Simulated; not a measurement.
# Scatterers in a linear Mg chain, part 3 of 4

Which defect blocks the current most, and in which spin?

DFT PBE, plane waves, PAW; relaxation of a chain's period (the session's first sound run).

So far. Step 3 (The wire at its relaxed period): At the computed energy nearest the Fermi level there are 0 channels a spin, and the thermal average gives 3.8e-4 G₀; the gap is 0.48 eV. Step 4 (Relaxing the junction): The largest force component on a free atom ends at 0.002 eV/Å, under the limit of 0.03. The first H ends nearest to Mg at 1.72 Å. 1 atom of the wire itself, hydrogen apart, moved by over 0.45 Å, up to 0.50 Å.

## (5) Transmission between the leads, 14 atoms, defect HH set into the chain

This step: DFT PBE, plane waves, PAW; transmission of a junction in a chain.

The cell is now read as a scatterer between two semi-infinite leads, named by two sites one period apart. The scattering states in its self-consistent potential are matched to the leads' states at each energy. One point across is taken, as for a wire in vacuum.

input.yaml reads:

```yaml
crystal:
  lattice:
    - [7.5, 0.0, 0.0]
    - [0.0, 7.5, 0.0]
    - [0.0, 0.0, 38.65687377]
  atoms:
    - { symbol: Mg, position: [0.5, 0.5, 0.0] }
    - { symbol: Mg, position: [0.5, 0.5, 0.080109672] }
    - { symbol: Mg, position: [0.5, 0.5, 0.160219344] }
    - { symbol: Mg, position: [0.5, 0.5, 0.240329016] }
    - { symbol: Mg, position: [0.5, 0.5, 0.3166884344] }
    - { symbol: Mg, position: [0.5, 0.5, 0.3927338938] }
    - { symbol: Mg, position: [0.5, 0.5, 0.4678524323] }
    - { symbol: Mg, position: [0.5, 0.5, 0.6085083287] }
    - { symbol: Mg, position: [0.5, 0.5, 0.6836365074] }
    - { symbol: Mg, position: [0.5, 0.5, 0.759670984] }
    - { symbol: Mg, position: [0.5, 0.5, 0.839780656] }
    - { symbol: Mg, position: [0.5, 0.5, 0.919890328] }
    - { symbol: H, position: [0.5, 0.5, 0.5123743481] }
    - { symbol: H, position: [0.5, 0.5, 0.5639880679] }
kpoints:
  mp_grid: { grid: [1, 1, 4] }
scf:
  occupations: { method: fermi_dirac, width: 0.05 }
hamiltonian:
  xc: pbe
output:
  transmission:
    e_range: [-2, 2]
    de: 0.035
    kmesh: [1, 1]
    reduced_basis: true
    leads: [[11, 0]]
  dos: { projected: true, e_range: [-4, 3] }
  write_potential: true
  write_density: true
  volumetric_format: npy
  elf: true
```

Command:

```bash
dft run input.yaml --threads 4 --pin off --max-ram 8192MiB --backend cpu --events-out ev --progress --plain --runs-dir out
```

Numbers of over 12 decimals in the logs are rounded to 6 here.

Output:

```text
[...]
Crystal: 14 atoms, lattice volume = 2174.449 Å³
Basis set: ecut = 420 eV, 42513 PW (Γ)
Bands: 75, of which v1, the nominal top of the filled ones, is band 61 counted from 1 (60 counted from 0)
Symmetry: 8 space group operations
[...]
k-points: 3 of 4 (time reversal used)
[...]
SCF iter   1: F=—  HF=-23102.335042 eV  |F-HF|=—  |Δ(HF+E_count)|=         —  Δρ=2.70e-3  dr2=3.86e-1  ethr=1.77e-3  ⟨swp⟩=25.7  Hψ=1702  notcnv=0
[...]
SCF iter  10: F=-23102.311164 eV  HF=-23102.311164 eV  |F-HF|=3.41e-8  |Δ(HF+E_count)|=   4.18e-8  Δρ=4.81e-7  dr2=4.51e-8  ethr=8.20e-11  ⟨swp⟩=10.7  Hψ=665  notcnv=0
SCF 1 converged in 10 iterations: F = -23102.311164 eV  dr2 = 4.51e-8
[...]
transmission: 48 of 288 steps passed
transmission: 96 of 288 steps passed
[...]
transmission: 288 of 288 steps passed
WARN: The output density's exchange-correlation potential varies sharply where the density is thin. Do not read a vacuum level from v_tot or v_xc, or from such a field of the output density. On a cell that repeats whose density bears no net charge and no dipole along the vacuum's axis use v_es (v_loc + v_h of the components); under efield.dipole_correction with no amplitude use v_es + v_field, which holds any externa [...]
Second SCF, for the conductance: iteration 1, dr2 1.163e-4 eV
Second SCF, for the conductance: iteration 2, dr2 9.505e-5 eV
Second SCF, for the conductance: iteration 3, dr2 3.856e-6 eV
Second SCF, for the conductance: iteration 4, dr2 6.867e-7 eV
Second SCF, for the conductance: iteration 5, dr2 4.080e-7 eV
Second SCF, for the conductance: iteration 6, dr2 2.565e-8 eV
transmission: 48 of 288 steps passed
transmission: 96 of 288 steps passed
[...]
transmission: 288 of 288 steps passed
SCF converged after 10 iterations
Free energy (F): -23102.311164 eV
[...]
Internal energy: -23102.305282 eV  (E = F + TS)
E sigma→0 (E₀):  -23102.308223 eV
Entropy (-TS):   -0.005882 eV (-0.420 meV/atom)
Fermi energy:    -1.256742 eV
[...]
--- Band table (eV) ---
  k-point 0: bands = [... 57 lower, -2.8525, -2.6466, -1.9734, -1.5892, -0.9386, -0.9386, -0.8619, -0.8619, ... 10 higher]
  k-point 1: bands = [... 57 lower, -2.9722, -2.5311, -2.0506, -1.5384, -0.9384, -0.9384, -0.8624, -0.8624, ... 10 higher]
  k-point 2: bands = [... 57 lower, -3.0967, -2.4281, -2.1390, -1.4951, -0.9383, -0.9383, -0.8629, -0.8629, ... 10 higher]
--- Transmission ---
  basis      : 497 plane waves across, 48 finite elements along
  points     : 1, standing for a mesh of 1 x 1
[...]
crystal 0  : Mg1, at the sites [11, 0], period 3.0968 Å, over 21.68 Å; its Hamiltonian steps by up to 5.9 meV
[...]
filled         : 164.1 meV under the level at which it is neutral
    channels       : 0.000000e0 a spin
[...]
slowest decay  : 0.0184 /Å at (0.0000, 0.0000)
  junction   : crystal 0 to crystal 0, 1.55 to 37.11 Å
    transmission   : 0.000000e0 a spin
    error estimate : 0.000000e0 a spin from the reduction of the transverse basis, at the most 3.155019e-4 at 1.955000 eV
    conductance    : 4.3757e11 S/m² at 300 K (4.3904e11 on every other energy)
    error estimate : 0.3 % from the energy spacing and 0.0 % from band edges of the leads and from resonances (wavevectors taken as independent; lower de), 0.0 % from the reduction of the transverse basis, 39.9 % from the steps of its leads' Hamiltonians or their offsets (lay more layers), 99.8 % from the distance to neutral
    resistance     : 2.2396e0 Ω µm² beyond half of each lead's own
```

It took 89 s on 4 threads of AMD EPYC 7B13 (Zen 3), shared host; peak memory 3.4 GiB; 5.3 min of CPU time.

Numbers from this step:

```yaml
energy_at_zero_smearing: -23102.3082 eV
transmission_at_the_energy_nearest_the_fermi_level_one_spin: 0
step_of_the_lead_s_hamiltonian: 5.9 meV
slowest_decay_in_the_lead_at_the_energy_nearest_the_fermi_level: 0.0184 Å⁻¹
conductance_of_the_junction: 0.003177 G₀
```

Transmission, one spin against energy, zero at the Fermi level:

energy (eV), transmission, one spin and a bar:
```
   -2.000      0.659 ##############################
   -1.895      0.640 #############################
   -1.790      0.622 ############################
   -1.685      0.602 ###########################
   -1.615      0.586 ###########################
   -1.510      0.558 #########################
   -1.405      0.521 ########################
   -1.300      0.476 ######################
   -1.195      0.424 ###################
   -1.090      0.369 #################
   -0.985      0.314 ##############
   -0.915      0.280 #############
   -0.810      0.235 ###########
   -0.705      0.196 #########
   -0.600      0.164 #######
   -0.495      0.138 ######
   -0.390      0.115 #####
   -0.285      0.094 ####
   -0.215      0.078 ####
   -0.110      0.044 ##
   -0.005      0.000 
    0.100      0.000 
    0.205      0.000 
    0.310      0.000 
    0.415      0.000 
    0.485      0.014 #
    0.590      0.056 ###
    0.695      0.080 ####
    0.800      0.099 ####
    0.905      0.118 #####
    1.010      0.138 ######
    1.115      0.162 #######
    1.185      0.181 ########
    1.290      0.214 ##########
    1.395      0.255 ############
    1.500      0.309 ##############
    1.605      0.392 ##################
    1.675      0.548 #########################
    1.710      0.089 ####
    1.745      0.379 #################
    1.815      0.486 ######################
    1.885      0.612 ############################
```

Open channels of the lead, one spin against energy, zero at the Fermi level:

```csv
energy (eV),"open channels of the lead, one spin"
-2.000,1
-1.895,1
-1.790,1
-1.685,1
-1.615,1
-1.510,1
-1.405,1
-1.300,1
-1.195,1
-1.090,1
-0.985,1
-0.915,1
-0.810,1
-0.705,1
-0.600,1
-0.495,1
-0.390,1
-0.285,1
-0.215,1
-0.110,1
-0.005,0
0.100,0
0.205,0
0.310,0
0.415,0
0.485,3
0.590,3
0.695,3
0.800,3
0.905,3
1.010,3
1.115,3
1.185,3
1.290,3
1.395,3
1.500,3
1.605,3
1.710,3
1.815,4
1.885,4
```

Projected DOS an atom over height of the atomic layer and energy from the Fermi level. Layers: Mg Mg Mg Mg Mg Mg Mg H H Mg Mg Mg Mg Mg (hydrogen named only where alone); broadened by a Gaussian of 0.15 eV, since few k-points sample the long cell.

Ten even steps from '0' (0.00 states/eV) to '9' (1.52 states/eV), each cell a mean:
```
00011121021110
00000010010000
22211110011112
21111010011111
00000000000000
00000000000000
00000000000000
00000010010000
11100011110001
22100011110002
00221011100122
11231012110132
22022102201320
22112101201311
12312202202214
22321312212232
32331312212242
43332322222343
45542331233355
77753431224458
66579622129966
11269710126521
```
Columns: height of the atomic layer (Å) from 0 to 35.6 (not evenly spaced); rows upwards: energy from the Fermi level (eV) from -3.98 to 1.47.

Valence density in the ca plane at fractional y = 0.500, with atoms of Mg and H within 0.2 Å of it. It is the smooth field of the valence electrons, not physical close to the nuclei.

Ten steps, logarithmic in the rise over the least value, from '0' (0 e/Å³) to '9' (25 e/Å³), each cell a mean:
```
00000000000000000000000000000000000000000000
00000000000000000000000000000000000000000000
00000000000000000000000000000000000000000000
00000000000000000000000000000000000000000000
00000000000000000000000000000000000000000000
00000000000000000000000000000000000000000000
00000000000000000000000000000000000000000000
00011100000111000001110010000011001100000011
00257410012574111126641122100122136631111366
11489711114897211149972233101242259961111699
11378611113786111138862232101232148851111588
00134200001342000013321111000111113310000133
00000000000000000000000000000000000000000000
00000000000000000000000000000000000000000000
00000000000000000000000000000000000000000000
00000000000000000000000000000000000000000000
00000000000000000000000000000000000000000000
00000000000000000000000000000000000000000000
00000000000000000000000000000000000000000000
00000000000000000000000000000000000000000000
```
Columns run along c (16.0 Å, from fractional 0.28 to 0.70 of the cell), rows up along a (7.5 Å). Atoms in or near the plane, at fractional coordinates: Mg at (0.32, 0.50), Mg at (0.39, 0.50), Mg at (0.47, 0.50), Mg at (0.61, 0.50), Mg at (0.68, 0.50), H at (0.51, 0.50), H at (0.56, 0.50).

ELF in the ca plane at fractional y = 0.500, with atoms of Mg and H within 0.2 Å of it. It is the smooth field of the valence electrons, not physical close to the nuclei.

Ten even steps from '0' (0.00 × 1e-1) to '9' (10.00 × 1e-1), each cell a mean:
```
00000000000000000100000000000000000001000000
00000000000000001110000000000000000011100000
11000001110000013321000000000000000123321000
32211123332111245542000000000000000135542111
65432346654222467763111232000133111357775322
87643468886434689974224675100477422368987533
98521379985213799962115998302799721148998411
97211049972010499711104999514999611115995111
95133217951342179513323999725999513322993233
93232316942323169323233999826999433231882322
94233317942333179423333999826999423331882233
96122128961221289612213999614999612214994122
98410169984101699840015999402899720027997200
88643478986324789973125897201588621268997533
76533457775323578874212453000255311368886433
43221234543112356652100110000011101246653211
21100012221000124431000000000000000124431000
00000000100000012220000000000000000012210000
00000000000000001110000000000000000011100000
00000000000000000000000000000000000001000000
```
Columns run along c (16.0 Å, from fractional 0.28 to 0.70 of the cell), rows up along a (7.5 Å). Atoms in or near the plane, at fractional coordinates: Mg at (0.32, 0.50), Mg at (0.39, 0.50), Mg at (0.47, 0.50), Mg at (0.61, 0.50), Mg at (0.68, 0.50), H at (0.51, 0.50), H at (0.56, 0.50).

Electrostatic potential energy in the ca plane at fractional y = 0.500, with atoms of Mg and H within 0.2 Å of it. With pseudopotentials it is smooth inside the atoms' cores, unlike the true potential.

Ten even steps from '0' (-56 eV) to '9' (3 eV), each cell a mean:
```
99999999999999999999999999999999999999999999
99999999999999999999999999999999999999999999
99999999999999999999999999999999999999999999
99999999999999999999999999999999999999999999
99999999999999999999999999999999999999999999
99999999999999999999999999999999999999999999
99988899999888999998889999999999998889999888
99876789998767899987678999999999987778998877
98621478986214789862148988999989852158998511
98400168984001689840017823999517830027887200
98500278985002789850027856999758840037997300
98754689987546899875468999999999875578998755
99888899998888899988889999999999988889999888
99999999999999999999999999999999999999999999
99999999999999999999999999999999999999999999
99999999999999999999999999999999999999999999
99999999999999999999999999999999999999999999
99999999999999999999999999999999999999999999
99999999999999999999999999999999999999999999
99999999999999999999999999999999999999999999
```
Columns run along c (16.0 Å, from fractional 0.28 to 0.70 of the cell; values clipped at the 3rd and 97th percentile), rows up along a (7.5 Å). Atoms in or near the plane, at fractional coordinates: Mg at (0.32, 0.50), Mg at (0.39, 0.50), Mg at (0.47, 0.50), Mg at (0.61, 0.50), Mg at (0.68, 0.50), H at (0.51, 0.50), H at (0.56, 0.50).

By hand: the program gives 4.3757 × 10^11 S/m² over the cell's cross-section of 56.25 Å² = 5.625 × 10^-19 m², so one cell conducts 2.461 × 10^-7 S. Divided by G0 = 2e²/h = 7.748 × 10^-5 S this is 0.00318 G0, a resistance of 4063 kΩ.

The conductance is 0.00318 G₀, with 0 channels a spin open in the lead; the transmission at the nearest energy alone would give 0 G₀, so T(E) varies within the thermal window. The lead's Hamiltonian steps by 5.9 meV, which the program lets pass, though it counts in the error estimate. The largest term of the program's error estimate is 100 %.

## (6) Transmission, 12 atoms, defect one atom moved sideways, not relaxed

System of this step: linear Mg chain, one atom moved sideways, not relaxed. The cell holds 12 atoms: 12 Mg. Cell: a = 7.500 Å, b = 7.500 Å, c = 37.161 Å, α = 90.0°, β = 90.0°, γ = 90.0°. Regions: held atoms, 8 atoms (8 Mg); free atoms, 4 atoms (4 Mg). Vacuum lies along a and b. The structure's axis is c.

The transmission is computed for this geometry in the same way.

input.yaml reads:

```yaml
crystal:
  lattice:
    - [7.5, 0.0, 0.0]
    - [0.0, 7.5, 0.0]
    - [0.0, 0.0, 37.16147377]
  atoms:
    - { symbol: Mg, position: [0.5, 0.5, 0.0] }
    - { symbol: Mg, position: [0.5, 0.5, 0.083333333] }
    - { symbol: Mg, position: [0.5, 0.5, 0.166666667] }
    - { symbol: Mg, position: [0.5, 0.5, 0.25] }
    - { symbol: Mg, position: [0.5, 0.5, 0.333333333] }
    - { symbol: Mg, position: [0.5, 0.5, 0.416666667] }
    - { symbol: Mg, position: [0.66, 0.5, 0.5] }
    - { symbol: Mg, position: [0.5, 0.5, 0.583333333] }
    - { symbol: Mg, position: [0.5, 0.5, 0.666666667] }
    - { symbol: Mg, position: [0.5, 0.5, 0.75] }
    - { symbol: Mg, position: [0.5, 0.5, 0.833333333] }
    - { symbol: Mg, position: [0.5, 0.5, 0.916666667] }
kpoints:
  mp_grid: { grid: [1, 1, 4] }
scf:
  occupations: { method: fermi_dirac, width: 0.05 }
hamiltonian:
  xc: pbe
output:
  transmission:
    e_range: [-2, 2]
    de: 0.035
    kmesh: [1, 1]
    reduced_basis: true
    leads: [[11, 0]]
  dos: { projected: true, e_range: [-4, 3] }
  write_potential: true
  write_density: true
  volumetric_format: npy
```

Output:

```text
[...]
Crystal: 12 atoms, lattice volume = 2090.333 Å³
Basis set: ecut = 420 eV, 40925 PW (Γ)
Bands: 72, of which v1, the nominal top of the filled ones, is band 60 counted from 1 (59 counted from 0)
Symmetry: 4 space group operations
[...]
k-points: 3 of 4
[...]
SCF iter   1: F=—  HF=-23071.187921 eV  |F-HF|=—  |Δ(HF+E_count)|=         —  Δρ=2.11e-3  dr2=3.65e-1  ethr=1.77e-3  ⟨swp⟩=26.0  Hψ=1539  notcnv=0
[...]
SCF iter   8: F=-23071.165325 eV  HF=-23071.165325 eV  |F-HF|=1.09e-8  |Δ(HF+E_count)|=   3.86e-9  Δρ=3.68e-7  dr2=2.21e-8  ethr=8.33e-11  ⟨swp⟩=11.0  Hψ=607  notcnv=0
SCF 1 converged in 8 iterations: F = -23071.165325 eV  dr2 = 2.21e-8
[...]
transmission: 46 of 276 steps passed
transmission: 92 of 276 steps passed
[...]
transmission: 276 of 276 steps passed
[...]
Second SCF, for the conductance: iteration 1, dr2 1.808e-4 eV
Second SCF, for the conductance: iteration 2, dr2 1.333e-4 eV
Second SCF, for the conductance: iteration 3, dr2 3.656e-4 eV
Second SCF, for the conductance: iteration 4, dr2 1.733e-6 eV
Second SCF, for the conductance: iteration 5, dr2 2.180e-7 eV
Second SCF, for the conductance: iteration 6, dr2 1.505e-8 eV
transmission: 46 of 276 steps passed
transmission: 92 of 276 steps passed
[...]
transmission: 276 of 276 steps passed
SCF converged after 8 iterations
Free energy (F): -23071.165325 eV
[...]
Internal energy: -23071.142507 eV  (E = F + TS)
E sigma→0 (E₀):  -23071.153916 eV
Entropy (-TS):   -0.022818 eV (-1.902 meV/atom)
Fermi energy:    -1.129010 eV
[...]
--- Band table (eV) ---
  k-point 0: bands = [... 56 lower, -3.1078, -2.2545, -2.1450, -1.2346, -1.0090, -0.8225, -0.8163, -0.7221, ... 8 higher]
  k-point 1: bands = [... 56 lower, -2.9147, -2.4503, -1.9435, -1.4029, -0.8790, -0.8210, -0.8125, -0.7291, ... 8 higher]
  k-point 2: bands = [... 56 lower, -2.7240, -2.6501, -1.7528, -1.5915, -0.8203, -0.8195, -0.7995, -0.7367, ... 8 higher]
--- Transmission ---
  basis      : 497 plane waves across, 46 finite elements along
  points     : 1, standing for a mesh of 1 x 1
[...]
filled         : 5.2 meV over the level at which it is neutral
    channels       : 0.000000e0 a spin
[...]
slowest decay  : 0.0341 /Å at (0.0000, 0.0000)
  junction   : crystal 0 to crystal 0, 1.55 to 35.61 Å
    transmission   : 0.000000e0 a spin
[...]
conductance    : 1.0843e10 S/m² at 300 K (1.0744e10 on every other energy)
[...]
resistance     : 6.9802e1 Ω µm² beyond half of each lead's own
```

It took 77 s on 4 threads; peak memory 3 GiB.

This step gave:

```
energy at zero smearing                                         : -23071.1539 eV
step of the lead's Hamiltonian                                  : 1.7 meV
slowest decay in the lead at the energy nearest the Fermi level : 0.0341 Å⁻¹
conductance of the junction                                     : 7.87e-5 G₀
```

Table of transmission, one spin by energy, zero at the Fermi level:

```csv
energy (eV),"transmission, one spin"
-2.000,0.975
-1.790,0.958
-1.615,0.943
-1.405,0.924
-1.195,0.903
-0.985,0.878
-0.810,0.853
-0.600,0.811
-0.390,0.725
-0.215,0
-0.005,0
0.205,0
0.415,0.585
0.590,1.31
0.800,1.99
1.010,2.34
1.185,2.52
1.360,2.59
1.395,2.58
1.605,2.19
1.815,2.57
```

Open channels of the lead, one spin against energy, zero at the Fermi level:

```csv
energy (eV),"open channels of the lead, one spin"
-2.000,1
-1.790,1
-1.615,1
-1.405,1
-1.195,1
-0.985,1
-0.810,1
-0.600,1
-0.390,1
-0.215,0
-0.005,0
0.205,0
0.415,3
0.590,3
0.800,3
1.010,3
1.185,3
1.395,3
1.605,3
1.815,4
```

Projected DOS an atom over height of the atomic layer and energy from the Fermi level. Layers: Mg Mg Mg Mg Mg Mg Mg Mg Mg Mg Mg Mg (hydrogen named only where alone); broadened by a Gaussian of 0.15 eV, since few k-points sample the long cell.

Ten even steps from '_' (0.00 states/eV) to '@' (1.39 states/eV), each cell a mean:
```
________________________
________________________
......______________....
......______________....
________..........______
________..........______
________________________
....__________________..
______..............____
____....::......::....__
..........::::::........
::::....::::::::::....::
..::::....::::::....::::
..::::::..::--::..::::::
--::::::::::==::::::::::
--::::--::::==::::--::::
------------++----------
--==--==::==**==::==--==
==--++====******====++--
++**++==%%##++##%%==++**
%%%%%%@@@@++::++@@@@%%%%
######**==..__..==**####
```
Columns: height of the atomic layer (Å) from 0 to 34.1; rows upwards: energy from the Fermi level (eV) from -3.98 to 1.47.

The conductance is 7.9e-5 G₀, with 0 channels a spin open in the lead. The lead's Hamiltonian steps by 1.7 meV, which the program lets pass, though it counts in the error estimate. The largest term of the program's error estimate is 21 %.

(Part 3 of 4 ends here.)

[Logs are printed without paths, hosts, clocks, repeated set-up lines and the standing remarks that a program may print on its own settings, such as how far it seeks lower states.]

[Hosts, paths, dates, database ids (printed as entryN), source tags and the programs' standing remarks are cut or masked in the printed files.]
